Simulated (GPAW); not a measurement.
## HfSi2P4 monolayer in an electric field

Aim: the dipole that a field along the normal induces in HfSi2P4 monolayer.

Main program and level: GPAW 26.7.0; GPAW, PAW setups; layer in a repeated cell with vacuum, relaxation of atoms and in-plane cell, in the first sound run; inputs show where later runs differ.

## Step 1: Set-up

The cell holds 7 atoms: 4 P, 2 Si and 1 Hf. Its edges and angles: a = 3.480 Å, b = 3.480 Å, c = 22.887 Å, α = 90.0°, β = 90.0°, γ = 120.0°. Vacuum lies along c.

## Step 2: Relaxation

The atoms are relaxed first, since the surface dipole, and with it the work function, follows the positions of the outer layers.

The input, run.py:

```python
import json
import numpy as np
from ase import Atoms
from ase.filters import FrechetCellFilter
from ase.optimize import BFGS
from gpaw import GPAW, PW

slab = Atoms(
    ['P', 'Si', 'P', 'Hf', 'P', 'Si', 'P'],
    positions=[
        [0.00000, 0.00000, 7.00000],
        [-0.00000, 2.00918, 7.64444],
        [-0.00000, 2.00918, 9.75444],
        [0.00000, 0.00000, 11.44376],
        [-0.00000, 2.00918, 13.13309],
        [-0.00000, 2.00918, 15.24309],
        [0.00000, 0.00000, 15.88753]],
    cell=[[3.48, 0.0, 0.0], [-1.74, 3.01377, 0.0], [0.0, 0.0, 22.8875]],
    pbc=[True, True, True])

slab.calc = GPAW(mode=PW(600), xc='PBE', kpts={'size': (9, 9, 1), 'gamma': True},
                 occupations={'name': 'fermi-dirac', 'width': 0.05}, nbands='200%',
                 convergence={'density': 1e-05}, maxiter=200,
                 symmetry={'tolerance': 1e-3}, txt='slab.txt')
result = {}
# The in-plane cell is free; stress needs a cell that repeats along all three vectors
path = []
opt = BFGS(FrechetCellFilter(slab, mask=[1, 1, 0, 0, 0, 1]), maxstep=0.2)
opt.attach(lambda: path.append((slab.get_potential_energy(), slab.positions.tolist(), slab.get_forces().tolist())))
result['relaxed'] = bool(opt.run(fmax=0.02, steps=45))
result['path'] = path
result['cell'] = slab.cell.tolist()
print('in-plane lattice', slab.cell.cellpar().round(4)[[0, 1, 5]])
energy = slab.get_potential_energy()
fermi = slab.calc.get_fermi_level()
v = slab.calc.get_electrostatic_potential().mean((0, 1)) - fermi
n = slab.calc.get_pseudo_density().mean((0, 1))
L = slab.cell[2, 2]
z = np.arange(len(v)) * L / len(v)
low, high = slab.positions[:, 2].min(), slab.positions[:, 2].max()
below, above = np.interp([low - 4.8, high + 4.8], z, v)
slopes = [np.interp(x, z, np.gradient(v, z)) for x in (low - 4.8, high + 4.8)]
eps = np.array([[slab.calc.get_eigenvalues(k, s) for k in range(len(slab.calc.get_ibz_k_points()))]
                for s in range(slab.calc.get_number_of_spins())]) - fermi
top, bottom = eps[eps < 0].max(), eps[eps > 0].min()
dipole = slab.get_dipole_moment()[2]
print(f'energy {energy:.4f} eV, Fermi level {fermi:.4f} eV, dipole {dipole:.5f} e A')
print(f'potential 4.8 A off the faces, from the Fermi level: lower {below:.4f} eV, upper {above:.4f} eV')
print(f'slope of the potential there: lower {slopes[0]:.5f}, upper {slopes[1]:.5f} eV/A')
print(f'nearest levels on the mesh: {top:.4f} and {bottom:.4f} eV')
print('magnetic moment', round(slab.get_magnetic_moment(), 3))
result.update(energy=energy, fermi=fermi, dipole=dipole, below=below, above=above, slopes=slopes, edges=[top, bottom],
              z=z.tolist(), v=v.tolist(), n=n.tolist(), positions=slab.positions.tolist(),
              forces=slab.get_forces(apply_constraint=False).tolist(), moments=slab.get_magnetic_moments().tolist())
json.dump(result, open('result.json', 'w'))
```

The run is started by

```bash
$ OMP_NUM_THREADS=1 OPENBLAS_NUM_THREADS=1 python run.py
```

Log:

```text
Step          Energy          fmax
BFGS:    0      -40.015658        3.693839
BFGS:    1      -40.763454        3.125788
BFGS:    2      -42.041260        0.795893
BFGS:    3      -42.070167        0.723109
BFGS:    4      -42.223919        0.227915
BFGS:    5      -42.232454        0.087725
BFGS:    6      -42.233043        0.033496
BFGS:    7      -42.233097        0.021115
BFGS:    8      -42.233179        0.026727
BFGS:    9      -42.233331        0.038649
BFGS:   10      -42.233543        0.042283
BFGS:   11      -42.233710        0.028872
BFGS:   12      -42.233773        0.011323
in-plane lattice [  3.6406   3.6406 120.    ]
energy -42.2307 eV, Fermi level 0.6238 eV, dipole 0.00043 e A
potential 4.8 A off the faces, from the Fermi level: lower 5.5203 eV, upper 5.5190 eV
slope of the potential there: lower 0.00031, upper 0.00041 eV/A
nearest levels on the mesh: -0.2192 and 0.0022 eV
magnetic moment 0.0
```

It took 18 min on 1 thread of Arm Neoverse V1, shared host; peak memory 0.5 GiB.

Numbers from this step:

```yaml
dipole_along_the_normal: 4.33e-4 e·Å
levels_nearest_the_fermi_level_on_the_mesh: -0.2192, 0.002197 eV from the Fermi level
```

Electrostatic potential energy of an electron (without an applied field's), less the Fermi level, planar mean against z:

| z (Å) | electrostatic potential energy of an electron (without an applied field's), less the Fermi level, planar mean (eV) |
| --- | --- |
| 0.0 | 5.52 |
| 0.5 | 5.52 |
| 1.0 | 5.52 |
| 1.5 | 5.52 |
| 2.0 | 5.52 |
| 2.5 | 5.52 |
| 3.0 | 5.52 |
| 3.5 | 5.52 |
| 4.0 | 5.50 |
| 4.5 | 5.45 |
| 5.0 | 5.21 |
| 5.5 | 4.18 |
| 6.0 | 0.145 |
| 6.5 | -10.4 |
| 7.0 | -12.0 |
| 7.5 | -11.6 |
| 8.0 | -7.07 |
| 8.5 | 0.500 |
| 9.0 | 1.89 |
| 9.5 | -4.12 |
| 10.0 | -10.8 |
| 10.5 | -5.22 |
| 11.0 | -10.5 |
| 11.5 | -17.1 |
| 12.0 | -8.22 |
| 12.5 | -6.03 |
| 13.0 | -10.8 |
| 13.5 | -2.04 |
| 14.0 | 2.15 |
| 14.5 | -0.686 |
| 15.0 | -9.10 |
| 15.5 | -11.1 |
| 16.0 | -13.0 |
| 16.5 | -7.73 |
| 17.0 | 1.53 |
| 17.5 | 4.54 |
| 18.0 | 5.29 |
| 18.5 | 5.46 |
| 19.0 | 5.51 |
| 19.5 | 5.52 |
| 20.0 | 5.52 |
| 20.5 | 5.52 |
| 21.0 | 5.52 |
| 21.5 | 5.52 |
| 22.0 | 5.52 |
| 22.5 | 5.52 |

Pseudo valence density, planar mean against z:

z (Å), pseudo valence density, planar mean (e/Å³) and a bar:
```
        3      0.000 
        4      0.001 
        5      0.015 #
        6      0.182 ##########
        7      0.372 ####################
        8      0.188 ##########
        9      0.161 #########
       10      0.276 ###############
       11      0.547 ##############################
       12      0.465 ##########################
       13      0.260 ##############
       14      0.150 ########
       15      0.201 ###########
       16      0.343 ###################
       17      0.149 ########
       18      0.011 #
       19      0.001 
       20      0.000
```

The relaxation lowered the energy of the cell by 2.23 eV (energies extrapolated to zero smearing; the optimiser's log prints free energies). The largest force left on a free atom is 0.011 eV/Å.

## Step 3: The slab's potential

With the geometry fixed, the planar mean of the potential gives the vacuum level on each side.

This step: GPAW, PAW setups; slab in vacuum (GPAW 26.7.0).

The cell differs from the one that the last finished run ended in (c 22.887 → 23.493 Å).

run.py: that of step 2 with these lines changed.

```diff
@@ -3,4 +3,2 @@
 from ase import Atoms
-from ase.filters import FrechetCellFilter
-from ase.optimize import BFGS
 from gpaw import GPAW, PW
@@ -10,25 +8,18 @@
     positions=[
-        [0.00000, 0.00000, 7.00000],
-        [-0.00000, 2.00918, 7.64444],
-        [-0.00000, 2.00918, 9.75444],
-        [0.00000, 0.00000, 11.44376],
-        [-0.00000, 2.00918, 13.13309],
-        [-0.00000, 2.00918, 15.24309],
-        [0.00000, 0.00000, 15.88753]],
-    cell=[[3.48, 0.0, 0.0], [-1.74, 3.01377, 0.0], [0.0, 0.0, 22.8875]],
-    pbc=[True, True, True])
+        [-0.00000, 0.00000, 7.00000],
+        [-0.00000, 2.10192, 7.97438],
+        [-0.00000, 2.10192, 10.22693],
+        [-0.00000, -0.00000, 11.74653],
+        [-0.00000, 2.10192, 13.26615],
+        [-0.00000, 2.10192, 15.51869],
+        [-0.00000, 0.00000, 16.49308]],
+    cell=[[3.64064, 0.0, 0.0], [-1.82032, 3.15289, 0.0], [0.0, 0.0, 23.4931]],
+    pbc=[True, True, False])
 
-slab.calc = GPAW(mode=PW(600), xc='PBE', kpts={'size': (9, 9, 1), 'gamma': True},
+slab.calc = GPAW(mode=PW(400), xc='PBE', kpts={'size': (9, 9, 1), 'gamma': True},
                  occupations={'name': 'fermi-dirac', 'width': 0.05}, nbands='200%',
                  convergence={'density': 1e-05}, maxiter=200,
+                 poissonsolver={'dipolelayer': 'xy'},
                  symmetry={'tolerance': 1e-3}, txt='slab.txt')
 result = {}
-# The in-plane cell is free; stress needs a cell that repeats along all three vectors
-path = []
-opt = BFGS(FrechetCellFilter(slab, mask=[1, 1, 0, 0, 0, 1]), maxstep=0.2)
-opt.attach(lambda: path.append((slab.get_potential_energy(), slab.positions.tolist(), slab.get_forces().tolist())))
-result['relaxed'] = bool(opt.run(fmax=0.02, steps=45))
-result['path'] = path
-result['cell'] = slab.cell.tolist()
-print('in-plane lattice', slab.cell.cellpar().round(4)[[0, 1, 5]])
 energy = slab.get_potential_energy()
```

Log:

```text
energy -42.2223 eV, Fermi level 0.4655 eV, dipole -0.00059 e A
potential 4.8 A off the faces, from the Fermi level: lower 5.5159 eV, upper 5.5237 eV
slope of the potential there: lower -0.00004, upper 0.00004 eV/A
nearest levels on the mesh: -0.2194 and 0.0019 eV
magnetic moment 0.0
```

Run time: 65 s. Hardware: 1 thread; peak memory 0.24 GiB.

This step gave:

- dipole along the normal: -5.89e-4 e·Å
- levels nearest the Fermi level on the mesh: -0.2194, 0.001947 eV from the Fermi level
- upper work function: 5.524 eV
- lower work function: 5.516 eV

The electrostatic potential energy of an electron (without an applied field's), less the Fermi level, planar mean oscillates, so the rows of the table below give means over windows of 1.78 Å about each position, cut where the curve ends. Its maxima inside the range that stand out by 2 % of the span (Å: eV): 7.6: -10.8, 9.1: 2.15, 10.9: -5.13, 12.6: -5.12, 14.4: 2.16, 15.9: -10.7. Its minima: 7.0: -13.5, 7.9: -11.8, 10.3: -11.0, 11.7: -17.3, 13.2: -11.0, 15.6: -11.7, 16.5: -13.5.

Electrostatic potential energy of an electron (without an applied field's), less the Fermi level, planar mean against z; means over each step:

z (Å), electrostatic potential energy of an electron (without an applied field's), less the Fermi level, planar mean (eV) and a bar from the least value:
```
     0.89        5.5 ##############################
     2.67        5.5 ##############################
     4.45        5.4 ##############################
     6.23       -1.6 #################
     8.01       -8.1 #####
     9.79       -3.9 #############
    11.57      -10.8 
    13.35       -5.4 ##########
    15.13       -5.3 ##########
    16.91       -5.0 ###########
    18.69        5.3 ##############################
    20.47        5.5 ##############################
    22.25        5.5 ##############################
```

Table of pseudo valence density, planar mean by z:

| z (Å) | pseudo valence density, planar mean (e/Å³) |
| --- | --- |
| 3 | 1.9e-5 |
| 4 | 3.4e-4 |
| 5 | 0.00624 |
| 6 | 0.0996 |
| 7 | 0.293 |
| 8 | 0.236 |
| 9 | 0.140 |
| 10 | 0.250 |
| 11 | 0.391 |
| 12 | 0.742 |
| 13 | 0.324 |
| 14 | 0.190 |
| 15 | 0.170 |
| 16 | 0.383 |
| 17 | 0.235 |
| 18 | 0.0260 |
| 19 | 0.00147 |
| 20 | 8.0e-5 |

The potential is flat to 4.3e-5 eV/Å where it is read, so the vacuum is wide enough.

## Step 4: In a field

A uniform field along the normal polarises the slab; the atoms stay fixed, so this is the electronic response alone.

run.py: that of step 3 with these lines changed.

```diff
@@ -4,2 +4,3 @@
 from gpaw import GPAW, PW
+from gpaw.external import ConstantElectricField
 
@@ -22,2 +23,3 @@
                  poissonsolver={'dipolelayer': 'xy'},
+                 external=ConstantElectricField(-0.2, [0, 0, 1]),
                  symmetry={'tolerance': 1e-3}, txt='slab.txt')
```

Log:

```text
energy -42.2367 eV, Fermi level 0.4644 eV, dipole -0.14456 e A
potential 4.8 A off the faces, from the Fermi level: lower 4.3825 eV, upper 6.6624 eV
slope of the potential there: lower 0.00001, upper 0.00012 eV/A
nearest levels on the mesh: -0.2193 and 0.0020 eV
magnetic moment 0.0
```

It took 4.6 min on 1 thread; peak memory 0.42 GiB.

This step gave:

```yaml
dipole_along_the_normal: -0.1446 e·Å
levels_nearest_the_fermi_level_on_the_mesh: -0.2193, 0.002023 eV from the Fermi level
potential_below_the_slab_the_applied_field_s_own_ramp_left_out: 4.382 eV from the Fermi level
potential_above_the_slab_the_applied_field_s_own_ramp_left_out: 6.662 eV from the Fermi level
```

Table of electrostatic potential energy of an electron (without an applied field's), less the Fermi level, planar mean by z:

| z (Å) | electrostatic potential energy of an electron (without an applied field's), less the Fermi level, planar mean (eV) |
| --- | --- |
| 0.0 | 5.52 |
| 0.5 | 4.38 |
| 1.0 | 4.38 |
| 1.5 | 4.38 |
| 2.0 | 4.38 |
| 2.5 | 4.38 |
| 3.0 | 4.38 |
| 3.5 | 4.38 |
| 4.0 | 4.38 |
| 4.5 | 4.36 |
| 5.0 | 4.26 |
| 5.5 | 3.85 |
| 6.0 | 2.10 |
| 6.5 | -4.28 |
| 7.0 | -14.1 |
| 7.5 | -11.7 |
| 8.0 | -12.0 |
| 8.5 | -4.07 |
| 9.0 | 1.28 |
| 9.5 | 0.0625 |
| 10.0 | -8.54 |
| 10.5 | -8.81 |
| 11.0 | -5.80 |
| 11.5 | -14.7 |
| 12.0 | -14.4 |
| 12.5 | -5.48 |
| 13.0 | -8.43 |
| 13.5 | -7.73 |
| 14.0 | 1.00 |
| 14.5 | 2.31 |
| 15.0 | -2.96 |
| 15.5 | -10.7 |
| 16.0 | -10.1 |
| 16.5 | -12.3 |
| 17.0 | -2.17 |
| 17.5 | 4.28 |
| 18.0 | 6.08 |
| 18.5 | 6.52 |
| 19.0 | 6.63 |
| 19.5 | 6.65 |
| 20.0 | 6.66 |
| 20.5 | 6.66 |
| 21.0 | 6.66 |
| 21.5 | 6.66 |
| 22.0 | 6.66 |
| 22.5 | 6.66 |
| 23.0 | 6.66 |

Force by atom:

| atom | x (eV/Å) | y (eV/Å) | z (eV/Å) | size |
| --- | --- | --- | --- | --- |
| P1 | 0.0000 | 0.0000 | 0.0078 | 0.0078 |
| Si2 | 0.0000 | 0.0000 | -0.0293 | 0.0293 |
| P3 | 0.0000 | 0.0000 | 0.0313 | 0.0313 |
| Hf4 | 0.0000 | 0.0000 | -0.0345 | 0.0345 |
| P5 | 0.0000 | 0.0000 | 0.0547 | 0.0547 |
| Si6 | 0.0000 | 0.0000 | -0.0492 | 0.0492 |
| P7 | 0.0000 | 0.0000 | 0.0205 | 0.0205 |

The dipole is now -0.145 e Å, against -5.9e-4 in the run without a field.

## Step 5: Field on

run.py: that of step 4 with these lines changed.

```diff
@@ -23,3 +23,3 @@
                  poissonsolver={'dipolelayer': 'xy'},
-                 external=ConstantElectricField(-0.2, [0, 0, 1]),
+                 external=ConstantElectricField(-0.1, [0, 0, 1]),
                  symmetry={'tolerance': 1e-3}, txt='slab.txt')
```

Log:

```text
energy -42.2259 eV, Fermi level 0.4652 eV, dipole -0.07227 e A
potential 4.8 A off the faces, from the Fermi level: lower 4.9506 eV, upper 6.0903 eV
slope of the potential there: lower -0.00001, upper 0.00008 eV/A
nearest levels on the mesh: -0.2194 and 0.0020 eV
magnetic moment 0.0
```

Elapsed: 4.8 min, on 1 thread; peak memory 0.42 GiB.

This step gave:

| Quantity | Value |
| --- | --- |
| dipole along the normal | -0.07227 e·Å |
| levels nearest the Fermi level on the mesh | -0.2194, 0.001978 eV from the Fermi level |
| potential below the slab, the applied field's own ramp left out | 4.951 eV from the Fermi level |
| potential above the slab, the applied field's own ramp left out | 6.090 eV from the Fermi level |

The electrostatic potential energy of an electron (without an applied field's), less the Fermi level, planar mean oscillates, so the rows of the table below give means over windows of 1.78 Å about each position, cut where the curve ends. Its maxima inside the range that stand out by 2 % of the span (Å: eV): 7.6: -11.1, 9.1: 1.90, 10.9: -5.21, 12.6: -5.05, 14.4: 2.41, 15.9: -10.4. Its minima: 7.0: -13.9, 7.9: -12.1, 10.3: -11.1, 11.7: -17.3, 13.2: -10.8, 15.6: -11.4, 16.5: -13.0.

The electrostatic potential energy of an electron (without an applied field's), less the Fermi level, planar mean by z; means over each step:

| z (Å) | electrostatic potential energy of an electron (without an applied field's), less the Fermi level, planar mean (eV) |
| --- | --- |
| 0.89 | 5.01 |
| 2.67 | 4.95 |
| 4.45 | 4.89 |
| 6.23 | -2.10 |
| 8.01 | -8.45 |
| 9.79 | -4.11 |
| 11.57 | -10.8 |
| 13.35 | -5.23 |
| 15.13 | -5.01 |
| 16.91 | -4.48 |
| 18.69 | 5.89 |
| 20.47 | 6.09 |
| 22.25 | 6.09 |

The dipole is now -0.0723 e Å, against -5.9e-4 in the run without a field.

## Step 6: In a field

run.py: that of step 5 with these lines changed.

```diff
@@ -23,3 +23,3 @@
                  poissonsolver={'dipolelayer': 'xy'},
-                 external=ConstantElectricField(-0.1, [0, 0, 1]),
+                 external=ConstantElectricField(-0.05, [0, 0, 1]),
                  symmetry={'tolerance': 1e-3}, txt='slab.txt')
```

Log:

```text
energy -42.2232 eV, Fermi level 0.4655 eV, dipole -0.03615 e A
potential 4.8 A off the faces, from the Fermi level: lower 5.2349 eV, upper 5.8050 eV
slope of the potential there: lower -0.00003, upper 0.00006 eV/A
nearest levels on the mesh: -0.2194 and 0.0020 eV
magnetic moment 0.0
```

It took 5 min on 1 thread; peak memory 0.42 GiB.

The electrostatic potential energy of an electron (without an applied field's), less the Fermi level, planar mean oscillates, so the rows of the table below give means over windows of 1.78 Å about each position, cut where the curve ends. Its maxima inside the range that stand out by 2 % of the span (Å: eV): 7.6: -10.9, 9.1: 2.03, 10.9: -5.17, 12.6: -5.09, 14.4: 2.28, 15.9: -10.5. Its minima: 7.0: -13.7, 7.9: -11.9, 10.3: -11.0, 11.7: -17.3, 13.2: -10.9, 15.6: -11.6, 16.5: -13.2.

Table of electrostatic potential energy of an electron (without an applied field's), less the Fermi level, planar mean by z; means over each step:

z (Å), electrostatic potential energy of an electron (without an applied field's), less the Fermi level, planar mean (eV) and a bar from the least value:
```
     0.89        5.3 #############################
     2.67        5.2 #############################
     4.45        5.2 #############################
     6.23       -1.8 ################
     8.01       -8.3 #####
     9.79       -4.0 ############
    11.57      -10.8 
    13.35       -5.3 ##########
    15.13       -5.2 ##########
    16.91       -4.7 ###########
    18.69        5.6 ##############################
    20.47        5.8 ##############################
    22.25        5.8 ##############################
```

(Part 1 of 2 ends here.)

[Logs are printed without paths, hosts, clocks, repeated set-up lines and the standing remarks that a program may print on its own settings, such as how far it seeks lower states.]

[Hosts, paths, dates, database ids (printed as entryN), source tags and the programs' standing remarks are cut or masked in the printed files.]
